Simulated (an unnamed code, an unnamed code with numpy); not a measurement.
# AlGaAs2 ([001] superlattice of 1 + 1 monolayers, cell built by hand): band edges, effective masses and transport, part 3 of 3

How do electrons and holes move in AlGaAs2 ([001] superlattice of 1 + 1 monolayers, cell built by hand)? Find the band edges, their curvature and the transport coefficients against doping.

unnamed code; DFT r2SCAN, scalar-relativistic, plane waves, PAW; PAW set soft_1.

So far, gap on the ground-state mesh (eV): step 2 (a first look on a coarse mesh) 1.49; step 3 (relaxing cell and atoms, k-mesh 6×6×4, smearing width 0.02 eV) 1.47; step 6 (k-mesh 6×6×4, smearing width 0.01 eV, other band count) 1.47.

The structure was built from a prototype and need not be the compound's stable phase.

## 7. Boltzmann transport at constant relaxation time

Boltzmann transport with one relaxation time: doping only moves the chemical potential, and τ drops out of the Seebeck and Hall coefficients.

This step: DFT r2SCAN, scalar-relativistic, plane waves, PAW; PAW set soft_1 (unnamed code with numpy post-processing).

Numbers from this step:

| Quantity | Value |
| --- | --- |
| hole density-of-states mass at 300 K | 1.25 m_e, all valleys |
| electron density-of-states mass at 300 K | 0.284 m_e, all valleys; rough where light |
| gap used | 1.474 eV |

Rigid bands, constant relaxation time; rows that the mesh does not resolve are left out; y agrees with x. Transport, by row, the first 40 of 41 rows:

```tsv
T (K)	doping (cm^-3, + holes)	mu - E_VBM (eV)	S x (uV/K)	S z (uV/K)	sigma/tau x (1/(Ω m s))	sigma/tau z (1/(Ω m s))	kappa_e/tau x (W/(m K s))	kappa_e/tau z (W/(m K s))	S² sigma/tau x (W/(m K² s))	S² sigma/tau z (W/(m K² s))	R_H, B along z (cm³/C)	Lorenz number (1e-8 V²/K²)	conductivity mass (m_e)	minority/majority carriers	mean S with tau ~ 1/DOS (uV/K)
300	-1.00e21	1.957	-38.3	-39.4	8.89e19	7.08e19	6.26e14	4.93e14	1.30e11	1.10e11	-0.00468	2.34	0.34	4.70e-35	-16.9
300	-3.00e20	1.805	-51.3	-55.2	3.49e19	2.43e19	2.69e14	2.04e14	9.19e10	7.38e10	-0.0171	2.63	0.27	5.60e-32	25.5
300	1.00e17	0.1516	751.5	721.3	4.92e15	5.33e15	3.41e10	3.63e10	2.78e9	2.77e9	43.7	2.3	0.557	2.30e-21	665.8
300	1.00e18	0.0918	553.3	523.3	4.92e16	5.32e16	3.42e11	3.64e11	1.51e10	1.46e10	4.37	2.3	0.557	2.30e-23	467.6
300	3.00e18	0.0629	459.2	429.6	1.48e17	1.59e17	1.03e12	1.09e12	3.12e10	2.94e10	1.46	2.3	0.557	2.50e-24	373.7
300	1.00e19	0.0301	357.3	329.1	4.98e17	5.26e17	3.46e12	3.66e12	6.36e10	5.70e10	0.438	2.32	0.555	2.10e-25	272.5
300	3.00e19	-0.0031	268.2	243.8	1.52e18	1.54e18	1.06e13	1.10e13	1.10e11	9.18e10	0.147	2.34	0.552	1.90e-26	185.4
300	1.00e20	-0.0486	181.8	168.4	5.32e18	4.91e18	3.61e13	3.59e13	1.76e11	1.39e11	0.0456	2.31	0.543	1.00e-27	110.9
300	3.00e20	-0.1077	113.4	114	1.71e19	1.48e19	1.07e14	9.86e13	2.20e11	1.92e11	0.0163	2.13	0.518	3.40e-29	81.9
300	1.00e21	-0.2293	45.8	48.4	5.88e19	5.35e19	3.99e14	3.64e14	1.24e11	1.25e11	0.00486	2.26	0.494	9.20e-32	33.2
600	-1.00e21	1.946	-71.3	-78.6	8.71e19	6.95e19	1.25e15	1.00e15	4.43e11	4.29e11	-0.0047	2.39	0.347	5.30e-18	-19.8
600	-3.00e20	1.779	-98.4	-103.9	3.34e19	2.44e19	5.12e14	4.06e14	3.23e11	2.63e11	-0.0172	2.62	0.278	4.40e-16	5.6
600	-1.00e20	1.655	-129.3	-119.3	1.34e19	1.03e19	2.02e14	1.65e14	2.24e11	1.46e11	-0.0515	2.56	0.228	1.50e-14	-37.2
600	-1.00e19	1.471	-270.9	-252.6	1.50e18	1.33e18	2.09e13	1.74e13	1.10e11	8.52e10	-0.504	2.27	0.195	5.10e-12	-180.9
600	-3.00e18	1.401	-367.6	-349.4	4.56e17	4.12e17	6.28e12	5.21e12	6.16e10	5.03e10	-1.68	2.24	0.191	6.60e-11	-277.9
600	-1.00e18	1.342	-460.2	-441.9	1.52e17	1.39e17	2.09e12	1.74e12	3.23e10	2.71e10	-5.02	2.22	0.19	6.20e-10	-370.6
600	-1.00e17	1.222	-657.6	-639.4	1.53e16	1.39e16	2.09e11	1.73e11	6.61e9	5.69e9	-50.2	2.22	0.19	6.30e-8	-568.2
600	1.00e17	0.365	852.5	844.6	5.48e15	5.09e15	6.20e10	6.27e10	3.98e9	3.63e9	47.2	1.94	0.527	6.30e-8	782.9
600	1.00e18	0.2458	654.1	646.3	5.48e16	5.09e16	6.20e11	6.27e11	2.34e10	2.13e10	4.72	1.94	0.527	6.30e-10	584.6
600	3.00e18	0.1887	559.6	551.9	1.64e17	1.53e17	1.86e12	1.88e12	5.15e10	4.65e10	1.57	1.94	0.527	7.00e-11	490.3
600	1.00e19	0.1255	456.2	449	5.49e17	5.09e17	6.21e12	6.25e12	1.14e11	1.03e11	0.473	1.94	0.526	6.20e-12	388
600	3.00e19	0.0661	362.7	356.6	1.66e18	1.52e18	1.86e13	1.86e13	2.18e11	1.94e11	0.158	1.93	0.525	6.50e-13	297.2
600	1.00e20	-0.0049	262.4	259.6	5.59e18	5.06e18	6.25e13	6.10e13	3.85e11	3.41e11	0.0478	1.91	0.52	4.90e-14	205.9
600	3.00e20	-0.0848	174.8	176.8	1.72e19	1.53e19	1.92e14	1.80e14	5.24e11	4.80e11	0.0161	1.89	0.511	3.50e-15	136.5
600	1.00e21	-0.2211	88.5	92.3	5.72e19	5.24e19	7.09e14	6.61e14	4.48e11	4.46e11	0.00482	2.08	0.507	7.50e-17	63.7
900	-1.00e21	1.927	-102.6	-111.3	8.55e19	6.89e19	1.81e15	1.46e15	9.01e11	8.53e11	-0.00466	2.36	0.352	3.80e-12	-22.1
900	-3.00e20	1.744	-144.6	-151.1	3.14e19	2.38e19	7.13e14	5.86e14	6.56e11	5.43e11	-0.0172	2.58	0.293	1.30e-10	-21.8
900	-1.00e20	1.61	-193.5	-189.2	1.21e19	9.35e18	2.79e14	2.38e14	4.52e11	3.35e11	-0.0524	2.64	0.252	2.30e-9	-73.7
900	-3.00e19	1.488	-270.3	-258.8	3.90e18	3.16e18	8.94e13	7.72e13	2.85e11	2.12e11	-0.174	2.59	0.231	3.60e-8	-154.1
900	-1.00e19	1.392	-354.9	-341.1	1.33e18	1.11e18	3.04e13	2.62e13	1.68e11	1.29e11	-0.52	2.56	0.224	3.70e-7	-239.9
900	-3.00e18	1.295	-454.7	-440.2	4.04e17	3.38e17	9.18e12	7.93e12	8.36e10	6.55e10	-1.73	2.55	0.221	4.40e-6	-340.2
900	-1.00e18	1.208	-548.2	-533.4	1.35e17	1.13e17	3.07e12	2.65e12	4.06e10	3.22e10	-5.19	2.55	0.22	4.00e-5	-433.9
900	-1.00e17	1.029	-742.3	-727.2	1.36e16	1.14e16	3.99e11	3.48e11	7.50e9	6.04e9	-51.4	3.3	0.22	0.004	-631.1
900	1.00e17	0.6012	880	882.2	5.66e15	5.18e15	3.08e11	2.69e11	4.39e9	4.03e9	45.5	5.95	0.514	0.004	701.3
900	1.00e18	0.4228	702.1	702.5	5.59e16	5.11e16	9.02e11	8.82e11	2.75e10	2.52e10	4.78	1.83	0.519	4.00e-5	645.9
900	3.00e18	0.3374	607.7	608.1	1.68e17	1.53e17	2.65e12	2.60e12	6.19e10	5.67e10	1.59	1.79	0.519	4.50e-6	552.7
900	1.00e19	0.2433	504.1	504.7	5.59e17	5.11e17	8.81e12	8.63e12	1.42e11	1.30e11	0.478	1.79	0.519	4.00e-7	449.7
900	3.00e19	0.1562	409.8	410.7	1.68e18	1.53e18	2.65e13	2.59e13	2.82e11	2.59e11	0.16	1.79	0.518	4.30e-8	356.7
900	1.00e20	0.0559	307.4	309.3	5.62e18	5.12e18	8.90e13	8.63e13	5.31e11	4.90e11	0.048	1.8	0.517	3.60e-9	258.2
900	3.00e20	-0.0482	216.1	219.9	1.69e19	1.54e19	2.74e14	2.62e14	7.91e11	7.45e11	0.016	1.83	0.515	3.10e-10	174.8
```

Mean of the diagonal. Seebeck coefficient against p-type doping:

```tsv
p-type doping (cm^-3)	300 K (μV/K)	600 K (μV/K)	900 K (μV/K)
1.0e17	741	850	881
1.0e18	543	652	702
3.0e18	449	557	608
1.0e19	348	454	504
3.0e19	260	361	410
1.0e20	177	262	308
3.0e20	114	176	217
1.0e21	46.7	89.8	126
```

The density of states has structure finer than the step of the table below, so its rows give means over 0.2 eV, whole bins alone (the curve runs from -1.5 to 2.96 eV). Peaks (eV: height): -1.28: 3.04, 2.90: 2.61, 2.94: 2.66.

The density of states by energy, zero at the valence-band maximum; means over each step:

energy (eV), density of states (states/eV/cell) and a bar:
```
     -1.4       2.83 ##############################
     -1.2       2.79 ##############################
     -1.0       2.48 ##########################
     -0.8       1.63 #################
     -0.6       1.22 #############
     -0.4       0.89 #########
     -0.2       0.58 ######
      0.0       0.10 #
      0.2       0.00 
      0.4       0.00 
      0.6       0.00 
      0.8       0.00 
      1.0       0.00 
      1.2       0.00 
      1.4       0.00 
      1.6       0.05 #
      1.8       0.25 ###
      2.0       0.64 #######
      2.2       1.03 ###########
      2.4       1.41 ###############
      2.6       1.79 ###################
      2.8       2.32 #########################
```

Settings: bands on 12×12×10 points, 1093 star functions (5 a point), sums on 72×72×50; no shift of the gap.

The thermal density-of-states mass of electrons, 0.28 mₑ, agrees with 0.27 mₑ from the curvature and the valley count.

## 8. Results

```yaml
gap: 1.474 eV, indirect
valence_band_maximum: Γ
conduction_band_minimum: R
electron_masses_m: 0.108, 0.153, 0.308
electron_valleys: 2
hole_masses_along_100_from_the_top_branch_down_m: 3.12, 0.0773, 0.442
hole_masses_along_001_from_the_top_branch_down_m: 0.409, 0.409, 0.0999
seebeck_coefficient_at_300_k_p_type_1e19_cm_minus3_x_y_z: 357, 357, 329 µV/K
```

In words: AlGaAs2 ([001] superlattice of 1 + 1 monolayers, cell built by hand) has an indirect gap of 1.47 eV at this level, from Γ to R, with conductivity masses of 0.16 mₑ (from the curvature) for electrons and 0.56 mₑ (thermal average) for holes. The conduction valley is anisotropic: its heaviest mass is 2.9 times its lightest. A second conduction valley lies only 0.078 eV higher and fills at high doping or temperature. The valence top is 2-fold degenerate, so holes have several branches whose masses depend on direction. Between 1e17 and 1e18 cm⁻³ the Seebeck coefficient of holes falls by 198 µV/K, the (k/e) ln 10 = 198 µV/K a decade of a non-degenerate gas. At 300 K and 1e18 cm⁻³ the holes give a Lorenz number of 2.30e-8 V²/K², against 1.86e-8 for one parabolic band: non-parabolic or further bands raise it, and so does an edge that the interpolation resolves poorly, so the value is rough. Semilocal functionals usually give gaps that are too small, and light masses that are too light along with them. Spin–orbit coupling is left out, which can shift and split bands of the heavier elements. The PAW files were made for PBE, whichever functional acts on the valence electrons. The cell was built by hand with ideal stacking and relaxed free-standing, without a substrate.

Wall times in the study that this comes from, which may hold more runs than are used here (unnamed code, AlGaAs2, 4 atoms, cutoff 500 eV), all on 4 threads of Intel Xeon at 2.50GHz (Skylake/Cascade Lake), shared host:

| run | level | k-mesh | dense mesh | runs | wall time |
| --- | --- | --- | --- | --- | --- |
| SCF | r2SCAN | 4×4×4 | – | 1 | 7 s |
| cell relaxation | r2SCAN | 6×6×4 | – | 2 | 21 to 36 s each |
| SCF, dense-mesh levels and bands, from a saved state | r2SCAN | 6×6×4 | 12×12×10 | 1 | 31 s |
| SCF and states at listed k-points, from a saved state | r2SCAN | 6×6×4 | – | 1 | 37 s |
| SCF | r2SCAN, spin-orbit | 6×6×4 | – | 1 | 47 s |
| SCF, dense-mesh levels and bands, from a saved state | r2SCAN, spin-orbit | 6×6×4 | 12×12×10 | 1 | 3.2 min |
| SCF and states at listed k-points, from a saved state | r2SCAN, spin-orbit | 6×6×4 | – | 1 | 3.1 min |

Each time is that of one step. Some steps read the files of earlier runs, which need not all be listed here.

[Launcher and loader lines and one remark on files are left out of these logs.]

[Logs are printed without paths, hosts, clocks, repeated set-up lines and the standing remarks that a program may print on its own settings, such as how far it seeks lower states.]

[Hosts, paths, dates, database ids (printed as entryN), source tags and the programs' standing remarks are cut or masked in the printed files.]
